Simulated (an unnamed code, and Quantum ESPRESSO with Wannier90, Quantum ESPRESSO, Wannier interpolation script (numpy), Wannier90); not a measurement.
# 1 ML Co on Mo(110), 1 substrate layers in the unnamed code and in Quantum ESPRESSO with Wannier90

The same cell of 1 ML Co on Mo(110), 1 substrate layers goes through two programs. Which numbers are robust?

Calculated with the unnamed code, and Quantum ESPRESSO with Wannier90; PBE, plane waves, spinors with spin–orbit coupling; Wannier interpolation.

Most raw output is cut from this account.

## (1) The starting structure

The cell holds 2 atoms: 1 Mo and 1 Co. Its edges and angles: a = 2.725 Å, b = 2.725 Å, c = 16.086 Å, α = 90.0°, β = 90.0°, γ = 109.5°. pseudomorphic film on the measured substrate lattice, hard-sphere layer spacings, unrelaxed, 14 A of vacuum. Vacuum lies along c.

 

## (2) The state with spin–orbit coupling, the unnamed code

Anomalous and spin Hall currents need spin–orbit coupling here, so the states are spinors from the start. The run fixes the density and the energy scale for the windows of the Wannier step. With the coupling on, the direction of the moments lowers the symmetry and decides which components may be finite. A path through the zone is solved too, as a test for the model.

Starting order: parallel moments, majority spin along (0.00, 0.00, 1.00).

File input.yaml:

```yaml
crystal:
  lattice:
    - [1.573415, -2.225145, 0.0]
    - [1.573415, 2.225145, 0.0]
    - [0.0, 0.0, 16.085698]
  atoms:
    - { symbol: Mo, position: [0.0, 0.0, 0.435169] }
    - { symbol: Co, position: [0.5, 0.5, 0.564831], spin: 2.0, spin_axis: [0.0, 0.0, 1.0] }
kpoints:
  mp_grid: { grid: [8, 8, 1] }
  band_path:
    path:
      - [0.0, 0.0, 0.0]
      - [0.5, -0.5, 0.0]
      - [0.6250000188, -0.3749999812, 0.0]
      - [0.3749999812, 0.3749999812, 0.0]
      - [0.0, 0.0, 0.0]
      - [0.5, 0.0, 0.0]
    npoints: 15
scf:
  occupations: { method: fermi_dirac, width: 0.05 }
  n_extra_bands: 23
  max_iter: 120
hamiltonian:
  xc: pbe
  pseudopotentials: { kind: nc_fr }
magnetization:
  noncollinear: true
  spin_orbit: true
basis:
  ecutwfc: 1040.0
output:
  write_bands: true
  eigenvalues: true
checkpoint:
  write: ck
```

Command:

```console
> dft run input.yaml --threads 2 --pin off --max-ram 6144MiB --backend cpu --events-out ev --progress --plain --runs-dir out
```

Elapsed: 4 min, on 2 threads of Arm Neoverse V1, shared host; peak memory 1.9 GiB; 8 min of CPU time.

Read from the output:

- Fermi energy: 1.375 eV
- magnetization: 1.797 μB

The run ends ferromagnetic, in the typed pattern.

The cutoff lies under the one recommended for these potentials, to save time; total energies need not be converged at it.

## (3) The Wannier set

Hall sums need up to millions of k-points, far too many to solve directly. Wannier functions carry the Hamiltonian from a coarse mesh to any point. States in the frozen window are kept exactly on the mesh, and the wide outer window gives the s and p orbitals states to project on.

Trial orbitals: Mo 5s, Mo 5p, Mo 4d, Co 4s, Co 4p and Co 3d (36 spinor functions). The windows are counted from the Fermi energy of the run before: outer to 38.0 eV above it, frozen to 3.0 eV.

input.yaml, the sections that differ from step 2:

```yaml
kpoints:
  mp_grid: { grid: [8, 8, 1] }
checkpoint:
  read: ck
  post_process_only: true
output:
  wannier:
    kmesh: [5, 5, 1]
    projections:
      - { species: Mo, l: s, shell: 5 }
      - { species: Mo, l: p, shell: 5 }
      - { species: Mo, l: d, shell: 4 }
      - { species: Co, l: s, shell: 4 }
      - { species: Co, l: p, shell: 4 }
      - { species: Co, l: d, shell: 3 }
    seedname: w
    disentanglement:
      window: [-4.85, 39.38]
      frozen_window: [-4.85, 4.38]
      conv_tol: 1.0e-07
      mix: 0.5
    minimise: true
    conv_tol: 1.0e-05
    max_iter: 1500
    write_tb: true
    ahc: { kmesh: [20, 20, 1], sigma_tolerance_s_per_cm: 25.0 }
# crystal, scf, hamiltonian, magnetization, basis: as in step 2
```

Wall time 14 min (2 threads); peak memory 2.5 GiB.

This step gave:

| Property | Result |
| --- | --- |
| gauge-invariant spread | 28.41 Å² |
| total spread | 30.67 Å² |
| line searches of the spread | 32 |
| subspace iterations | 4583 |
| mean miss of frozen states between mesh points | 0.02155 eV |

The run warns that some states missed the solver's threshold; the test on the path below shows whether that reached the model.

## (4) Sums over the zone

The Berry curvature peaks sharply where spin–orbit coupling splits states near the Fermi energy, so the sum is repeated on finer meshes, and a temperature smooths the occupation step.

A script picks the subspace from the projections, lowers the spread by a short descent, and takes spin and orbital operators from the orthonormalised projections. Pairs of states closer than 0.02 eV are damped in the spin and orbital sums (the key broadening serves the optics alone). Meshes are rounded to multiples of the Wannier mesh, and the results are averaged over the point group, which imposes its zeros and equalities. The tops of the windows are set anew from the energies on the Wannier mesh. The key l_leaves_out drops the listed p shells from the orbital operator. The cell holds 16.1 Å along the normal, vacuum included. Logs give S/cm of that cell; tables and results give the sheet's conductance, and components with a current or field along the normal have no meaning. The axis is that of the majority spin, which the programs print as a positive magnetization.

File berry.in:

```
seed = w
model = projections
fermi_energy = 1.37543
temperature = 300
threads = 2
electrons = 15
moments = 0.000 0.000 0.024  0.000 0.000 1.718
meshes = 50 50 1  100 100 1  155 155 1
reduce_mesh = true
outer_window = -4.85 38.75
frozen_window = -4.85 4.38
subspace_iterations = 15
spread_steps = 150
start = atomic
l_leaves_out = 2 5  # p shells of the metals
broadening = 0.1
plane = -0.5 -0.5 -0.0  1 0 0  0 1 0
plane_points = 61
node_window = 0.2
node_mesh = 14
tight_binding_limit = true
bands_file = bands.tsv
path = 0 0 0  0.5 -0.5 0  0.62500002 -0.37499998 0  0.37499998 0.37499998 0  0 0 0  0.5 0 0
check_window = 1.5
```

Command:

```console
> python berry.py berry.in
```

It took 34 s on 2 threads; peak memory 0.48 GiB.

The model follows the run's bands within 1.5 eV of the Fermi energy to 14 meV r.m.s. and 81 meV at worst, inside the 50 and 400 meV that were set as limits.

On the meshes from coarse to fine the Hall conductance at 300 K reads -0.496, 0.050 and -0.095 e²/h. The value is small, and the last step changes it by about 0.1.

On the meshes from coarse to fine the spin Hall component z:xy at 300 K reads 0.029, -0.154 and -0.141 (hbar/e) e²/h. The last step changes it by about 9 %.

T = 300 K, mesh [155, 155, 1]. Anomalous Hall conductivity, xy against shift of the Fermi energy, zero at the neutral filling:

| shift of the Fermi energy (eV) | anomalous Hall conductivity, xy (e²/h) |
| --- | --- |
| -1.50 | -0.749 |
| -1.40 | -0.016 |
| -1.30 | -1 |
| -1.20 | -0.032 |
| -1.10 | 0.398 |
| -1.00 | -0.096 |
| -0.90 | -0.441 |
| -0.80 | -1.31 |
| -0.65 | 0.163 |
| -0.55 | 1.07 |
| -0.45 | 1.06 |
| -0.35 | 0.784 |
| -0.25 | 0.855 |
| -0.15 | 0.683 |
| -0.05 | 0.097 |
| 0.00 | -0.095 |
| 0.05 | -0.323 |
| 0.15 | -0.321 |
| 0.25 | -0.376 |
| 0.35 | 0.833 |
| 0.45 | 0.534 |
| 0.55 | 0.11 |
| 0.65 | 0.392 |
| 0.80 | 0.745 |
| 0.90 | 0.808 |
| 1.00 | 0.572 |
| 1.10 | 0.402 |
| 1.20 | 0.264 |
| 1.30 | 0.027 |
| 1.40 | -0.478 |
| 1.50 | -0.262 |

T = 300 K, mesh [155, 155, 1]. Table of spin Hall conductivity, z:xy by shift of the Fermi energy, zero at the neutral filling:

| shift of the Fermi energy (eV) | spin Hall conductivity, z:xy ((hbar/e) e²/h) |
| --- | --- |
| -1.50 | -0.181 |
| -1.35 | -0.839 |
| -1.20 | -0.32 |
| -1.05 | -0.041 |
| -0.95 | -0.278 |
| -0.80 | -0.739 |
| -0.65 | -0.682 |
| -0.50 | -0.401 |
| -0.35 | -0.119 |
| -0.20 | -0.29 |
| -0.05 | -0.13 |
| 0.00 | -0.141 |
| 0.05 | -0.205 |
| 0.20 | -0.309 |
| 0.35 | -0.746 |
| 0.50 | -0.294 |
| 0.65 | 0.148 |
| 0.80 | 0.002 |
| 0.95 | 0.143 |
| 1.05 | -0.269 |
| 1.20 | -0.441 |
| 1.35 | -0.194 |
| 1.50 | -0.004 |

## (5) Self-consistent run, Quantum ESPRESSO

The second program starts from the same cell and the same pattern of moments (typed as fractions of the valence charge, somewhat larger).

Starting order: parallel moments, majority spin along (0.00, 0.00, 1.00).

File scf.in:

```
&control
  calculation = 'scf', prefix = 'w', outdir = './tmp', pseudo_dir = './pseudo'
/
&system
  ibrav = 0, nat = 2, ntyp = 2
  ecutwfc = 82
  occupations = 'smearing', smearing = 'fd', degauss = 0.003675
  nbnd = 55
  noncolin = .true., lspinorb = .true.
  starting_magnetization(2) = 0.176, angle1(2) = 0.0000, angle2(2) = 0.0000
/
&electrons
  conv_thr = 1e-09, mixing_beta = 0.4, mixing_mode = 'plain', electron_maxstep = 100
/
CELL_PARAMETERS angstrom
 1.57341500 -2.22514500 0.00000000
 1.57341500 2.22514500 0.00000000
 0.00000000 0.00000000 16.08569800
ATOMIC_SPECIES
 Mo 1.0 Mo.upf
 Co 1.0 Co.upf
ATOMIC_POSITIONS crystal
 Mo 0.00000000 0.00000000 0.43516900
 Co 0.50000000 0.50000000 0.56483100
K_POINTS automatic
 8 8 1 0 0 0
```

Command:

```console
> OMP_NUM_THREADS=1 mpirun -n 2 pw.x -nk 2 -in scf.in > scf.out
```

Read from the output:

```yaml
fermi_energy: 1.377 eV
magnetization: 0, 0, 1.8 μB
absolute_magnetization: 2.1 μB
```

The run ends ferromagnetic, in the typed pattern.

## (6) States on the Wannier mesh

This interface needs every point of a uniform mesh, without symmetry, and many empty states for the outer window.

File nscf.in:

```
&control
  calculation = 'nscf', prefix = 'w', outdir = './tmp', pseudo_dir = './pseudo', verbosity = 'low'
/
&system
  ibrav = 0, nat = 2, ntyp = 2
  ecutwfc = 82
  occupations = 'smearing', smearing = 'fd', degauss = 0.003675
  nbnd = 176
  noncolin = .true., lspinorb = .true.
  starting_magnetization(2) = 0.176, angle1(2) = 0.0000, angle2(2) = 0.0000
  nosym = .true., noinv = .true.
/
&electrons
  conv_thr = 1e-09, mixing_beta = 0.4, mixing_mode = 'plain', electron_maxstep = 100, diago_full_acc = .true.
/
CELL_PARAMETERS angstrom
 1.57341500 -2.22514500 0.00000000
 1.57341500 2.22514500 0.00000000
 0.00000000 0.00000000 16.08569800
ATOMIC_SPECIES
 Mo 1.0 Mo.upf
 Co 1.0 Co.upf
ATOMIC_POSITIONS crystal
 Mo 0.00000000 0.00000000 0.43516900
 Co 0.50000000 0.50000000 0.56483100
K_POINTS crystal
25
 0.0000000000 0.0000000000 0.0000000000 0.04000000
 0.0000000000 0.2000000000 0.0000000000 0.04000000
 0.0000000000 0.4000000000 0.0000000000 0.04000000
 ... (the rest of the uniform mesh)
```

Command:

```console
> OMP_NUM_THREADS=1 mpirun -n 2 pw.x -nk 2 -in nscf.in > nscf.out
```

## (7) Overlaps, projections and spin matrices

Overlaps between neighbouring points give spreads and the position operator; the spin matrices serve the spin current.

File pw2wan.in:

```
&inputpp
  outdir = './tmp', prefix = 'w', seedname = 'w'
  write_mmn = .true., write_amn = .true., write_spn = .true., spn_formatted = .true.
/
```

Command:

```console
> OMP_NUM_THREADS=1 mpirun -n 2 pw2wannier90.x -in pw2wan.in > pw2wannier90.out
```

## (8) Wannier90

The subspace is chosen for smoothness across the zone with the frozen states kept; with no localisation steps the functions are the projections of the trial orbitals on that subspace.

File w.win:

```
num_wann = 36
num_bands = 160
exclude_bands = 1-16
dis_win_max = 39.85
dis_froz_max = 4.38
dis_num_iter = 40
dis_conv_tol = 1e-7
dis_mix_ratio = 0.8
num_iter = 0
conv_tol = 1e-6
conv_window = 4
num_print_cycles = 50
guiding_centres = true
spinors = true
spn_formatted = true
write_u_matrices = true
begin projections
f=0.000000,0.000000,0.435169:s;p;d
f=0.500000,0.500000,0.564831:s;p;d
end projections
begin unit_cell_cart
ang
 1.57341500 -2.22514500 0.00000000
 1.57341500 2.22514500 0.00000000
 0.00000000 0.00000000 16.08569800
end unit_cell_cart
begin atoms_frac
Mo 0.00000000 0.00000000 0.43516900
Co 0.50000000 0.50000000 0.56483100
end atoms_frac
mp_grid = 5 5 1
begin kpoints
 0.0000000000 0.0000000000 0.0000000000
 0.0000000000 0.2000000000 0.0000000000
 0.0000000000 0.4000000000 0.0000000000
 ... (the rest of the uniform mesh)
end kpoints
```

Command:

```console
> OMP_NUM_THREADS=1 mpirun -n 2 wannier90.x w > wannier90.out
```

Wannier90's subspace iteration was stopped at its cap, which is common practice; the check of the interpolation is the first test of the model.

Read from the output:

```
gauge-invariant spread : 28.72 Å²
diagonal spread        : 0.06692 Å²
off-diagonal spread    : 21.33 Å²
total spread           : 50.12 Å²
```

Interpolated by postw90 (geninterp) along a path through the zone, the model misses the run's bands near the Fermi energy by 17 meV r.m.s. (91 meV at most).

## (9) Sums over the zone

The same sums are made on Wannier90's model.

A script takes Wannier90's subspace and gauge as they are, with no iterations of its own, and reads the exact spin matrices. Pairs of states closer than 0.02 eV are damped in the spin and orbital sums (the key broadening serves the optics alone). Meshes are rounded to multiples of the Wannier mesh, and the results are averaged over the point group, which imposes its zeros and equalities. The key l_leaves_out drops the listed p shells from the orbital operator. The cell holds 16.1 Å along the normal, vacuum included. Logs give S/cm of that cell; tables and results give the sheet's conductance, and components with a current or field along the normal have no meaning. The axis is that of the majority spin, which the programs print as a positive magnetization.

File berry.in:

```
seed = w
model = wannier90
reduce_mesh = true
fermi_energy = 1.37659
temperature = 300
threads = 2
electrons = 15
moments = -0.000 0.000 0.030  0.000 -0.000 1.813
meshes = 50 50 1  100 100 1  155 155 1
outer_window = -4.9 39.85
frozen_window = -4.9 4.38
l_leaves_out = 2 5  # p shells of the metals
broadening = 0.05
plane = -0.5 -0.5 -0.0  1 0 0  0 1 0
plane_points = 61
node_window = 0.2
node_mesh = 14
```

Command:

```console
> python berry.py berry.in
```

Wall time 26 s (2 threads); peak memory 0.43 GiB; 44 s of CPU time.

The model follows the run's bands within 1.5 eV of the Fermi energy to 17 meV r.m.s. and 91 meV at worst, inside the 50 and 400 meV that were set as limits.

On the meshes from coarse to fine the Hall conductance at 300 K reads -0.230, 0.054 and -0.029 e²/h. The value is small, and the last step changes it by about 0.08.

On the meshes from coarse to fine the spin Hall component z:xy at 300 K reads -0.030, -0.147 and -0.135 (hbar/e) e²/h. The last step changes it by about 8 %.

## (10) Side by side

Potentials: norm-conserving in the unnamed code, norm-conserving in Quantum ESPRESSO (the same PseudoDojo files). Cutoffs 1040 and 1115.7 eV, self-consistent meshes 8×8×1 and 8×8×1, smearing 0.05 and 0.05 eV.

| quantity | unnamed code | Quantum ESPRESSO |
| --- | --- | --- |
| Hall conductivity, xy (e²/h) | -0.095 | -0.029 |
| spin Hall conductivity ((hbar/e) e²/h) | -0.141 | -0.135 |
| miss along the path near the Fermi energy, r.m.s. (eV) | 0.01448 | 0.0171 |

The runs together. The anomalous Hall conductivity by shift of the Fermi energy, zero at the neutral filling:

| shift of the Fermi energy (eV) | unnamed code (e²/h) | Quantum ESPRESSO (e²/h) |
| --- | --- | --- |
| -1.50 | -0.749 | -0.861 |
| -1.40 | -0.016 | 0.019 |
| -1.35 | -0.296 | -0.146 |
| -1.25 | -0.852 | -0.77 |
| -1.20 | -0.032 | 0.019 |
| -1.10 | 0.398 | 0.411 |
| -1.00 | -0.096 | -0.124 |
| -0.95 | -0.276 | -0.304 |
| -0.85 | -0.789 | -0.779 |
| -0.75 | -1.46 | -1.41 |
| -0.70 | -0.711 | -0.622 |
| -0.60 | 0.586 | 0.714 |
| -0.55 | 1.07 | 1.13 |
| -0.45 | 1.06 | 1.07 |
| -0.35 | 0.784 | 0.989 |
| -0.30 | 0.828 | 0.953 |
| -0.20 | 0.838 | 0.828 |
| -0.10 | 0.404 | 0.456 |
| -0.05 | 0.097 | 0.277 |
| 0.00 | -0.095 | -0.029 |
| 0.05 | -0.323 | -0.319 |
| 0.10 | -0.528 | -0.426 |
| 0.20 | -0.278 | -0.235 |
| 0.30 | -0.086 | -0.162 |
| 0.35 | 0.833 | 0.65 |
| 0.45 | 0.534 | 0.498 |
| 0.55 | 0.11 | 0.101 |
| 0.60 | 0.218 | 0.224 |
| 0.70 | 0.415 | 0.472 |
| 0.75 | 0.528 | 0.426 |
| 0.85 | 0.86 | 0.771 |
| 0.95 | 0.622 | 0.588 |
| 1.00 | 0.572 | 0.718 |
| 1.10 | 0.402 | 0.527 |
| 1.20 | 0.264 | 0.3 |
| 1.25 | 0.07 | 0.152 |
| 1.35 | -0.205 | -0.109 |
| 1.40 | -0.478 | -0.288 |
| 1.50 | -0.262 | -0.32 |

## (11) Outcome

| Item | Value |
| --- | --- |
| Hall conductivity, xy, the unnamed code | -0.095 e²/h |
| Hall conductivity, xy, Quantum ESPRESSO | -0.029 e²/h |
| spin Hall conductivity, the unnamed code | -0.141 (hbar/e) e²/h |
| spin Hall conductivity, Quantum ESPRESSO | -0.135 (hbar/e) e²/h |

What this shows: The Hall conductivities, -0.095 and -0.029, differ by 69 % of the larger, which lies inside the last mesh step of the sums (0.15), so no difference between the programs is shown. The spin Hall conductivities, -0.141 and -0.135, differ by 4.3 % of the larger, which lies inside the last mesh step of the sums (0.013), so no difference between the programs is shown. In doubt for the unnamed code: the Hall value (not converged in the mesh) and the spin Hall value (the coarsest mesh lies far off, so two meshes alone agree; on the coarsest mesh the averaging over the point group removed a part that isn't small against it). A shift of the Fermi energy by ±0.1 eV moves the largest component of the unnamed-code model between -0.528 and 0.404 e²/h, so doping, disorder or another functional can change it much. In doubt for Quantum ESPRESSO: the Hall value (not converged in the mesh) and the spin Hall value (on the coarsest mesh the averaging over the point group removed a part that isn't small against it). Over the scan the two curves (xy) lie furthest apart at a shift of -0.35 eV (0.784 against 0.989), which is 14 % of the larger curve's peak. Both models are summed by one script on like meshes, so this tests the states and the Wannier functions, not the sum. The spin operators differ too: projected for the unnamed code, exact for Quantum ESPRESSO. The self-consistent runs give net moments of 1.80 and 1.80 μB a cell. In the results only the spin Hall component with the spin along the moments is given; where spin–orbit splittings are small, it also hangs on the damping of close pairs (0.02 eV here). Only the intrinsic part is computed; wherever there are carriers, scattering adds side-jump and skew parts of either sign. The typed magnetic state was kept; it was not shown to be the lowest, and a real sample may order otherwise. The atoms were not relaxed.

[Logs and program files are shortened in this print: banners, set-up blocks, solver, clock and traceback lines can be left out without a mark of their own.]

[Logs are printed without paths, hosts, clocks, repeated set-up lines and the standing remarks that a program may print on its own settings, such as how far it seeks lower states.]

[Hosts, paths, dates, database ids (printed as entryN), source tags and the programs' standing remarks are cut or masked in the printed files.]

[Where a cell is said to come from a database of computed structures, the database is the Materials Project.]

[Lattice constants of own cells that a recipe calls measured were typed without a cited source.]

[This study's Quantum ESPRESSO runs used version 7.5.]
